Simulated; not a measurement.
# Tc(0001) / 5.0 Å vacuum / Tc(0001): how fine must the k-mesh be?

How does the current of Tc(0001) / 5.0 Å vacuum / Tc(0001) move with the k-mesh?

Calculated with an electronic-structure code; plane-wave DFT, PBE, PAW files; density and current solved under bias between two reservoirs (Landauer), atoms on ideal sites.

## Step 1: Starting point

The cell holds 24 atoms: 24 Tc. Cell: a = 2.740 Å, b = 2.740 Å, c = 67.378 Å, α = 90.0°, β = 90.0°, γ = 120.0°. It derives from Tc. Regions: left lead, 12 atoms (12 Tc); right lead, 12 atoms (12 Tc). Vacuum lies along c.

## Step 2: Transmission mesh of span 12 Å

This rung takes 5×5 points for the density and 6×6 for the transmission; the ladder names a rung by the width, 12 Å, that the transmission's count times the spacing of lattice rows has to reach. The coarsest rung comes first, to see how wrong a quick look can be.

input.yaml

```yaml
crystal:
  lattice:
    - [2.74, 0.0, 0.0]
    - [-1.37, 2.3729096064, 0.0]
    - [0.0, 0.0, 67.378]
  atoms:
    - { symbol: Tc, position: [0.3333333333, 0.6666666667, 0.1038914779] }
    - { symbol: Tc, position: [0.6666666667, 0.3333333333, 0.1365282436] }
    - { symbol: Tc, position: [0.3333333333, 0.6666666667, 0.1691650094] }
    - { symbol: Tc, position: [0.6666666667, 0.3333333333, 0.2018017751] }
    - { symbol: Tc, position: [0.3333333333, 0.6666666667, 0.2344385408] }
    - { symbol: Tc, position: [0.6666666667, 0.3333333333, 0.2670753065] }
    - { symbol: Tc, position: [0.3333333333, 0.6666666667, 0.2997120722] }
    - { symbol: Tc, position: [0.6666666667, 0.3333333333, 0.3323488379] }
    - { symbol: Tc, position: [0.3333333333, 0.6666666667, 0.3649856036] }
    - { symbol: Tc, position: [0.6666666667, 0.3333333333, 0.3976223693] }
    - { symbol: Tc, position: [0.3333333333, 0.6666666667, 0.430259135] }
    - { symbol: Tc, position: [0.6666666667, 0.3333333333, 0.4628959007] }
    - { symbol: Tc, position: [0.6666666667, 0.3333333333, 0.5371040993] }
    - { symbol: Tc, position: [0.3333333333, 0.6666666667, 0.569740865] }
    - { symbol: Tc, position: [0.6666666667, 0.3333333333, 0.6023776307] }
    - { symbol: Tc, position: [0.3333333333, 0.6666666667, 0.6350143964] }
    - { symbol: Tc, position: [0.6666666667, 0.3333333333, 0.6676511621] }
    - { symbol: Tc, position: [0.3333333333, 0.6666666667, 0.7002879278] }
    - { symbol: Tc, position: [0.6666666667, 0.3333333333, 0.7329246935] }
    - { symbol: Tc, position: [0.3333333333, 0.6666666667, 0.7655614592] }
    - { symbol: Tc, position: [0.6666666667, 0.3333333333, 0.7981982249] }
    - { symbol: Tc, position: [0.3333333333, 0.6666666667, 0.8308349906] }
    - { symbol: Tc, position: [0.6666666667, 0.3333333333, 0.8634717564] }
    - { symbol: Tc, position: [0.3333333333, 0.6666666667, 0.8961085221] }
kpoints:
  mp_grid: { grid: [5, 5, 1] }
hamiltonian:
  xc: pbe
scf:
  occupations: { method: fermi_dirac, width: 0.1 }
  max_iter: 80
output:
  current_voltage:
    leads: [[5, 7], [17, 19]]
    bias: [0.5]
    kmesh: [6, 6]
    de: 0.036
    electrode_ends: [11, 12]
  write_potential: true
  write_density: true
  volumetric_format: npy
```

On the command line:

```bash
> dft run input.yaml --threads 4 --pin off --max-ram 15360MiB --backend cpu --events-out ev --progress --plain --runs-dir out
```

Numbers of over 12 decimals in the logs are rounded to 6 here.

Log:

```text
Engine: dft, aarch64-unknown-linux-gnu
Pseudopotentials: kind: paw
Pseudopotential: Tc, paw, valence charge 15, recommended cutoff 500 eV (normal), Tc.paw
Functional definition: PBE
  parameter kappa = 0.804
  parameter beta = 0.066725
  exchange = pbe_x(kappa = kappa, mu = beta*pi^2/3)
  correlation = pbe_c(beta = beta)
Crystal: 24 atoms, lattice volume = 438.076 Å³
Basis set: ecut = 500 eV, 10793 PW (Γ)
Bands: 216, of which v1, the nominal top of the filled ones, is band 180 counted from 1 (179 counted from 0)
Symmetry: 12 space group operations
Space group: P-6m2 (ITA 187), of the structure as read, at distance tolerance 7.6e-5 Å
k-points: 5 of 25 (time reversal used)
Non-local potential: Tc, projectors of the file, l = 0: 3, l = 1: 3, l = 2: 2, l = 3: 2
PAW form: soft (Blöchl's): semilocal exchange-correlation on the pseudo side does not see the compensation charge
PAW one-centre angular grid: Tc, 590 points (default); XC on 64 Gauss nodes
Initial density: superposition of atomic densities (neutral atoms: chi_scale 0, normalization atom)
Initial wavefunctions: pseudopotential atomic-orbital guess
Functional: x = pbe(κ = 0.804, μ = 0.219515), c = pbe(β = 0.066725)
SCF iter   1: F=—  HF=-129558.509384 eV  |F-HF|=—  |Δ(HF+E_count)|=         —  Δρ=6.11e-2  dr2=4.46e2  ethr=3.10e-3  ⟨swp⟩=6.4  Hψ=3958  notcnv=0
preconditioner: auto → LDOS  [metal: Δε(μ)=0.001 eV  Ē_g=4.624 eV  σ=0.100 eV  W_gap=0.00  n_scr=56 (ndim 8)  ℏωp=23.0 eV  f_vac=0.180  D(μ)=25.32/eV (n_scr^D=302)  β→1.0]
SCF iter   2: F=—  HF=-129550.973758 eV  |F-HF|=—  |Δ(HF+E_count)|=    7.54e0  Δρ=2.97e-2  dr2=6.16e1  ethr=3.10e-3  ⟨swp⟩=3.4  Hψ=2577  notcnv=0  defer=1
SCF iter   3: F=—  HF=-129549.981360 eV  |F-HF|=—  |Δ(HF+E_count)|=   9.92e-1  Δρ=7.90e-3  dr2=5.30e-1  ethr=3.10e-3  ⟨swp⟩=3.0  Hψ=1915  notcnv=0
SCF iter   4: F=—  HF=-129549.889562 eV  |F-HF|=—  |Δ(HF+E_count)|=   9.18e-2  Δρ=2.88e-3  dr2=9.59e-2  ethr=1.47e-4  ⟨swp⟩=3.0  Hψ=2316  notcnv=0
SCF iter   5: F=—  HF=-129549.883259 eV  |F-HF|=—  |Δ(HF+E_count)|=   6.30e-3  Δρ=8.23e-4  dr2=8.32e-3  ethr=2.66e-5  ⟨swp⟩=2.0  Hψ=1381  notcnv=0
SCF iter   6: F=—  HF=-129549.883508 eV  |F-HF|=—  |Δ(HF+E_count)|=   2.49e-4  Δρ=1.92e-4  dr2=8.52e-4  ethr=2.31e-6  ⟨swp⟩=2.0  Hψ=1541  notcnv=0
SCF iter   7: F=—  HF=-129549.883511 eV  |F-HF|=—  |Δ(HF+E_count)|=   3.04e-6  Δρ=4.71e-5  dr2=5.76e-5  ethr=2.37e-7  ⟨swp⟩=2.0  Hψ=1585  notcnv=0
SCF iter   8: F=—  HF=-129549.883137 eV  |F-HF|=—  |Δ(HF+E_count)|=   3.74e-4  Δρ=1.06e-5  dr2=8.69e-7  ethr=1.60e-8  ⟨swp⟩=2.0  Hψ=1454  notcnv=0
SCF iter   9: F=-129549.883137 eV  HF=-129549.883137 eV  |F-HF|=2.69e-8  |Δ(HF+E_count)|=   6.70e-8  Δρ=2.82e-6  dr2=5.32e-8  ethr=2.78e-11  ⟨swp⟩=6.8  Hψ=3952  notcnv=0
SCF 1 converged in 9 iterations: F = -129549.883137 eV  dr2 = 5.32e-8
  greatest PAW one-centre occupation: 0.990 electrons in one spin orbital (limit 2), on the Tc atom at site 14 (counted from 0), in its partial waves of l = 0
bias +0 V, iteration  1: dr2 1.76e-1 eV, mean Fermi level 16.6141 eV
bias +0 V, iteration  2: dr2 1.51e-3 eV, mean Fermi level 16.6164 eV
bias +0 V, iteration  3: dr2 7.19e-5 eV, mean Fermi level 16.6167 eV
bias +0 V, iteration  4: dr2 5.31e-6 eV, mean Fermi level 16.6167 eV
bias +0 V, iteration  5: dr2 2.29e-7 eV, mean Fermi level 16.6168 eV
bias +0 V, iteration  6: dr2 1.60e-8 eV, mean Fermi level 16.6168 eV
bias +0.5 V, iteration  1: dr2 9.98e2 eV, mean Fermi level 16.6295 eV
bias +0.5 V, iteration  2: dr2 3.45e1 eV, mean Fermi level 16.6209 eV
bias +0.5 V, iteration  3: dr2 4.38e-1 eV, mean Fermi level 16.6174 eV
bias +0.5 V, iteration  4: dr2 5.78e-3 eV, mean Fermi level 16.6181 eV
bias +0.5 V, iteration  5: dr2 1.83e-4 eV, mean Fermi level 16.6184 eV
bias +0.5 V, iteration  6: dr2 2.84e-5 eV, mean Fermi level 16.6184 eV
bias +0.5 V, iteration  7: dr2 7.68e-7 eV, mean Fermi level 16.6184 eV
bias +0.5 V, iteration  8: dr2 5.49e-8 eV, mean Fermi level 16.6184 eV
transmission: 31 of 308 steps passed
transmission: 62 of 308 steps passed
[...]
transmission: 308 of 308 steps passed
WARN: The output density's exchange-correlation potential varies sharply where the density is thin. Do not read a vacuum level from v_tot or v_xc, or from such a field of the output density. On a cell that repeats whose density bears no net charge and no dipole along the vacuum's axis use v_es (v_loc + v_h of the components); under efield.dipole_correction with no amplitude use v_es + v_field, which holds any externa [...]
SCF converged after 9 iterations
Free energy (F): -129549.883137 eV
Harris-Foulkes:  -129549.883137 eV  (|F-HF|=2.69e-8)
Internal energy: -129549.009019 eV  (E = F + TS)
E sigma→0 (E₀):  -129549.446078 eV
Entropy (-TS):   -0.874119 eV (-36.422 meV/atom)
Fermi energy:    16.609419 eV
--- Per-component energies (eV) ---
  E_band       = -3232.179249
  E_kinetic    = 14967.341919
  E_local      = -541100.024531  (includes V_loc(G=0)·N_el)
  E_nonlocal   = 6865.388224
  E_hartree    = 262998.245520
  E_xc         = -5744.354076
  E_vxc        = -7074.133563  (∫ρ·V_xc dr)
  E_paw        = -78678.295981  (= ΣΔE_a)
  E_vpaw       = -2887.258006  (= ΣTr[D̂ρ^β])
  E_aug_tail   = -0.000713  (compensation charges beyond the density's cutoff)
  E_ewald      = 211142.690619
  E_smearing   = -0.874119  (= −TS)
  E_closure    = 0.000000  (closes the sum)
  Σ components = -129549.883137   (vs F -129549.883137, Δ=0.00e0)
--- Band table (eV; the first three rows and the last of 5) ---
  k-point 0: bands = [... 176 lower, 15.6449, 15.6449, 15.6450, 15.6450, 15.7167, 15.7167, 15.7167, 15.7167, ... 32 higher]
  k-point 1: bands = [... 176 lower, 15.9128, 15.9487, 16.0359, 16.0360, 16.0733, 16.1133, 16.1916, 16.1917, ... 32 higher]
  k-point 2: bands = [... 176 lower, 17.5785, 17.5928, 17.6272, 17.6281, 17.8362, 17.8920, 18.0408, 18.0749, ... 32 higher]
  k-point 4: bands = [... 176 lower, 16.6599, 16.6644, 16.8451, 16.8494, 17.0309, 17.0348, 17.2967, 17.3012, ... 32 higher]
--- Current–voltage curve ---
  leads      : [5, 7] from 7.00 to 31.19 and [17, 19] from 36.19 to 60.38 Å, reservoirs outside 22.39 and 44.99
  electrodes : end at 31.19 and 36.19 Å
  density    : 355 bands, filled at a thermal energy of 1.000e-1 eV; current at 300 K
  bias (V)   current (A)   every other point   every other energy   edges, levels   drop (V)   electrons moved   misfit (meV)   iterations
        +0      0.0000e0            0.0000e0             0.0000e0        0.0000e0     +0.000            0.00e0           32.2   6
      +0.5     2.7426e-6           5.4530e-6            2.7450e-6       1.7393e-8     +0.460           6.41e-3           32.5   8
  At 0 V the conductance is 1.1065e-5 S, 1.7019e14 S/m².
```

The job ended after 4 min (4 threads of Arm Neoverse V1, shared host; peak memory 3.9 GiB).

The run finished; it serves as a test, and its numbers are not taken as the result.

## Step 3: Transmission mesh of span 25 Å

This rung takes 8×8 points for the density and 12×12 for the transmission; the ladder names a rung by the width, 25 Å, that the transmission's count times the spacing of lattice rows has to reach.

Changes to input.yaml since step 2:

```diff
@@ -31,3 +31,3 @@
 kpoints:
-  mp_grid: { grid: [5, 5, 1] }
+  mp_grid: { grid: [8, 8, 1] }
 hamiltonian:
@@ -41,3 +41,3 @@
     bias: [0.5]
-    kmesh: [6, 6]
+    kmesh: [12, 12]
     de: 0.036
```

Log:

```text
[...]
Crystal: 24 atoms, lattice volume = 438.076 Å³
Basis set: ecut = 500 eV, 10793 PW (Γ)
Bands: 216, of which v1, the nominal top of the filled ones, is band 180 counted from 1 (179 counted from 0)
Symmetry: 12 space group operations
[...]
k-points: 10 of 64 (time reversal used)
[...]
SCF iter   1: F=—  HF=-129558.336830 eV  |F-HF|=—  |Δ(HF+E_count)|=         —  Δρ=5.92e-2  dr2=3.61e2  ethr=3.10e-3  ⟨swp⟩=6.8  Hψ=8219  notcnv=0
[...]
SCF iter  10: F=-129549.482539 eV  HF=-129549.482539 eV  |F-HF|=8.27e-9  |Δ(HF+E_count)|=   3.95e-8  Δρ=1.28e-6  dr2=1.31e-8  ethr=2.78e-11  ⟨swp⟩=7.2  Hψ=6610  notcnv=0
SCF 1 converged in 10 iterations: F = -129549.482539 eV  dr2 = 1.31e-8
[...]
bias +0 V, iteration  1: dr2 2.40e-1 eV, mean Fermi level 16.6079 eV
bias +0 V, iteration  2: dr2 2.14e-3 eV, mean Fermi level 16.6095 eV
bias +0 V, iteration  3: dr2 7.47e-5 eV, mean Fermi level 16.6098 eV
bias +0 V, iteration  4: dr2 3.33e-6 eV, mean Fermi level 16.6098 eV
bias +0 V, iteration  5: dr2 1.21e-7 eV, mean Fermi level 16.6098 eV
bias +0 V, iteration  6: dr2 1.22e-8 eV, mean Fermi level 16.6099 eV
bias +0.5 V, iteration  1: dr2 8.13e2 eV, mean Fermi level 16.6148 eV
bias +0.5 V, iteration  2: dr2 2.10e1 eV, mean Fermi level 16.6066 eV
bias +0.5 V, iteration  3: dr2 1.01e0 eV, mean Fermi level 16.6108 eV
bias +0.5 V, iteration  4: dr2 1.21e-2 eV, mean Fermi level 16.6122 eV
bias +0.5 V, iteration  5: dr2 4.42e-4 eV, mean Fermi level 16.6124 eV
bias +0.5 V, iteration  6: dr2 3.01e-5 eV, mean Fermi level 16.6124 eV
bias +0.5 V, iteration  7: dr2 1.00e-5 eV, mean Fermi level 16.6123 eV
bias +0.5 V, iteration  8: dr2 1.78e-7 eV, mean Fermi level 16.6124 eV
bias +0.5 V, iteration  9: dr2 5.34e-8 eV, mean Fermi level 16.6124 eV
transmission: 84 of 836 steps passed
transmission: 168 of 836 steps passed
[...]
transmission: 836 of 836 steps passed
[...]
SCF converged after 10 iterations
Free energy (F): -129549.482539 eV
[...]
Internal energy: -129548.690865 eV  (E = F + TS)
E sigma→0 (E₀):  -129549.086702 eV
Entropy (-TS):   -0.791674 eV (-32.986 meV/atom)
Fermi energy:    16.602616 eV
[...]
--- Band table (eV; the first three rows and the last of 10) ---
  k-point 0: bands = [... 176 lower, 15.6010, 15.6010, 15.6011, 15.6011, 15.7075, 15.7075, 15.7075, 15.7075, ... 32 higher]
  k-point 1: bands = [... 176 lower, 15.7500, 15.7501, 15.7854, 15.7894, 15.7929, 15.8855, 15.8856, 15.9100, ... 32 higher]
  k-point 2: bands = [... 176 lower, 16.0655, 16.0660, 16.1608, 16.1610, 16.3992, 16.3994, 16.6367, 16.6369, ... 32 higher]
  k-point 9: bands = [... 176 lower, 16.4609, 16.4622, 16.5608, 16.5623, 16.7357, 16.7379, 17.0590, 17.0624, ... 32 higher]
--- Current–voltage curve ---
[...]
electrodes : end at 31.19 and 36.19 Å
  density    : 350 bands, filled at a thermal energy of 1.000e-1 eV; current at 300 K
[...]
At 0 V the conductance is 8.7448e-6 S, 1.3450e14 S/m².
```

Run time: 8.6 min. Hardware: 4 threads; peak memory 4.6 GiB; 32 min of CPU time.

The run finished; it serves as a test, and its numbers are not taken as the result.

## Step 4: Transmission mesh of span 50 Å

This rung takes 8×8 points for the density and 22×22 for the transmission; the ladder names a rung by the width, 50 Å, that the transmission's count times the spacing of lattice rows has to reach.

Changes to input.yaml since step 3:

```diff
@@ -41,3 +41,3 @@
     bias: [0.5]
-    kmesh: [12, 12]
+    kmesh: [22, 22]
     de: 0.036
```

Log:

```text
[...]
Crystal: 24 atoms, lattice volume = 438.076 Å³
Basis set: ecut = 500 eV, 10793 PW (Γ)
Bands: 216, of which v1, the nominal top of the filled ones, is band 180 counted from 1 (179 counted from 0)
Symmetry: 12 space group operations
[...]
k-points: 10 of 64 (time reversal used)
[...]
SCF iter   1: F=—  HF=-129558.336830 eV  |F-HF|=—  |Δ(HF+E_count)|=         —  Δρ=5.92e-2  dr2=3.61e2  ethr=3.10e-3  ⟨swp⟩=6.8  Hψ=8219  notcnv=0
[...]
SCF iter  10: F=-129549.482539 eV  HF=-129549.482539 eV  |F-HF|=8.27e-9  |Δ(HF+E_count)|=   3.95e-8  Δρ=1.28e-6  dr2=1.31e-8  ethr=2.78e-11  ⟨swp⟩=7.2  Hψ=6610  notcnv=0
SCF 1 converged in 10 iterations: F = -129549.482539 eV  dr2 = 1.31e-8
[...]
bias +0 V, iteration  1: dr2 2.40e-1 eV, mean Fermi level 16.6079 eV
bias +0 V, iteration  2: dr2 2.14e-3 eV, mean Fermi level 16.6095 eV
bias +0 V, iteration  3: dr2 7.47e-5 eV, mean Fermi level 16.6098 eV
bias +0 V, iteration  4: dr2 3.33e-6 eV, mean Fermi level 16.6098 eV
bias +0 V, iteration  5: dr2 1.21e-7 eV, mean Fermi level 16.6098 eV
bias +0 V, iteration  6: dr2 1.22e-8 eV, mean Fermi level 16.6099 eV
bias +0.5 V, iteration  1: dr2 8.13e2 eV, mean Fermi level 16.6148 eV
bias +0.5 V, iteration  2: dr2 2.10e1 eV, mean Fermi level 16.6066 eV
bias +0.5 V, iteration  3: dr2 1.01e0 eV, mean Fermi level 16.6108 eV
bias +0.5 V, iteration  4: dr2 1.21e-2 eV, mean Fermi level 16.6122 eV
bias +0.5 V, iteration  5: dr2 4.42e-4 eV, mean Fermi level 16.6124 eV
bias +0.5 V, iteration  6: dr2 3.01e-5 eV, mean Fermi level 16.6124 eV
bias +0.5 V, iteration  7: dr2 1.00e-5 eV, mean Fermi level 16.6123 eV
bias +0.5 V, iteration  8: dr2 1.78e-7 eV, mean Fermi level 16.6124 eV
bias +0.5 V, iteration  9: dr2 5.34e-8 eV, mean Fermi level 16.6124 eV
transmission: 236 of 2288 steps passed
transmission: 458 of 2288 steps passed
[...]
transmission: 2288 of 2288 steps passed
[...]
SCF converged after 10 iterations
Free energy (F): -129549.482539 eV
[...]
Internal energy: -129548.690865 eV  (E = F + TS)
E sigma→0 (E₀):  -129549.086702 eV
Entropy (-TS):   -0.791674 eV (-32.986 meV/atom)
Fermi energy:    16.602616 eV
[...]
--- Band table (eV; the first three rows and the last of 10) ---
  k-point 0: bands = [... 176 lower, 15.6010, 15.6010, 15.6011, 15.6011, 15.7075, 15.7075, 15.7075, 15.7075, ... 32 higher]
  k-point 1: bands = [... 176 lower, 15.7500, 15.7501, 15.7854, 15.7894, 15.7929, 15.8855, 15.8856, 15.9100, ... 32 higher]
  k-point 2: bands = [... 176 lower, 16.0655, 16.0660, 16.1608, 16.1610, 16.3992, 16.3994, 16.6367, 16.6369, ... 32 higher]
  k-point 9: bands = [... 176 lower, 16.4609, 16.4622, 16.5608, 16.5623, 16.7357, 16.7379, 17.0590, 17.0624, ... 32 higher]
--- Current–voltage curve ---
[...]
electrodes : end at 31.19 and 36.19 Å
  density    : 350 bands, filled at a thermal energy of 1.000e-1 eV; current at 300 K
[...]
At 0 V the conductance is 9.0461e-6 S, 1.3913e14 S/m².
```

Wall time 12 min (4 threads); peak memory 4.6 GiB.

Numbers from this step:

```
free energy                               : -129549.4825 eV
energy at zero smearing                   : -129549.0867 eV
Fermi energy                              : 16.60 eV
conductance at 0 V                        : 1.39e14 S/m²
conductance at 0 V per cell               : 0.1168 G₀
current at 0.5 V                          : 2.95e-6 A
voltage drop at 0.5 V                     : 0.4620 V
cell area                                 : 6.502 Å²
I/V at the lowest positive bias, per cell : 0.07622 G₀
```

Cell area 6.502 Å². Current through one cell, I against bias:

```csv
bias (V),"current through one cell, I (μA)"
0.000,0
0.500,2.95
```

Curves for up to five of the biases; the window between the two Fermi levels is ±V/2. Table of transmission per spin, zone mean by energy, zero at the mean Fermi level; read off at these points:

```csv
energy (eV),0 V,0.5 V
-0.540,-,0.0721
-0.504,-,0.0671
-0.468,-,0.0831
-0.432,-,0.106
-0.396,-,0.0893
-0.360,-,0.0675
-0.324,-,0.0720
-0.288,0.124,0.0789
-0.252,0.124,0.116
-0.216,0.123,0.107
-0.180,0.130,0.104
-0.144,0.105,0.0912
-0.108,0.112,0.0824
-0.072,0.129,0.0678
-0.036,0.119,0.0567
0.000,0.106,0.0639
0.036,0.127,0.0554
0.072,0.141,0.0481
0.108,0.142,0.0490
0.144,0.115,0.0760
0.180,0.120,0.0765
0.216,0.167,0.0941
0.252,0.129,0.0944
0.288,0.114,0.0895
0.324,-,0.0869
0.360,-,0.0947
0.396,-,0.107
0.432,-,0.118
0.468,-,0.0992
0.504,-,0.0790
0.540,-,0.0872
```

Open channels of the leads at 0 V, zone mean against energy, zero at the Fermi level:

| energy (eV) | channels left | channels right |
| --- | --- | --- |
| -0.288 | 1.64 | 1.64 |
| -0.252 | 1.57 | 1.57 |
| -0.216 | 1.56 | 1.56 |
| -0.180 | 1.53 | 1.53 |
| -0.144 | 1.50 | 1.50 |
| -0.108 | 1.5 | 1.5 |
| -0.072 | 1.54 | 1.54 |
| -0.036 | 1.48 | 1.48 |
| 0.000 | 1.51 | 1.51 |
| 0.036 | 1.52 | 1.52 |
| 0.072 | 1.61 | 1.61 |
| 0.108 | 1.45 | 1.45 |
| 0.144 | 1.36 | 1.36 |
| 0.180 | 1.34 | 1.34 |
| 0.216 | 1.36 | 1.36 |
| 0.252 | 1.36 | 1.36 |
| 0.288 | 1.38 | 1.38 |

The Hartree potential energy less that at 0 V, planar mean, 0.5 V by z:

z (Å), Hartree potential energy less that at 0 V, planar mean, 0.5 V (eV) and a bar from the least value:
```
      2.5      0.125 ######################
      5.0      0.237 #############################
      7.5      0.252 ##############################
     10.0      0.253 ##############################
     12.5      0.252 ##############################
     15.0      0.249 ##############################
     17.5      0.245 ##############################
     20.0      0.241 #############################
     22.5      0.239 #############################
     25.0      0.225 ############################
     27.5      0.217 ############################
     30.0      0.205 ###########################
     32.5      0.111 #####################
     35.0     -0.171 #####
     37.5     -0.209 ##
     40.0     -0.220 ##
     42.5     -0.225 #
     45.0     -0.235 #
     47.5     -0.237 #
     50.0     -0.240 
     52.5     -0.244 
     55.0     -0.247 
     57.5     -0.247 
     60.0     -0.247 
     62.5     -0.227 #
     65.0     -0.114 ########
```

The biased cycles converged, and the potential of a lead differs from one period to the next by at most 69 meV, more than the few hundredths of an eV wanted.

[end of part 1 of 2]

[Logs are printed without paths, hosts, clocks, repeated set-up lines and the standing remarks that a program may print on its own settings, such as how far it seeks lower states.]

[Hosts, paths, dates, database ids (printed as entryN), source tags and the programs' standing remarks are cut or masked in the printed files.]
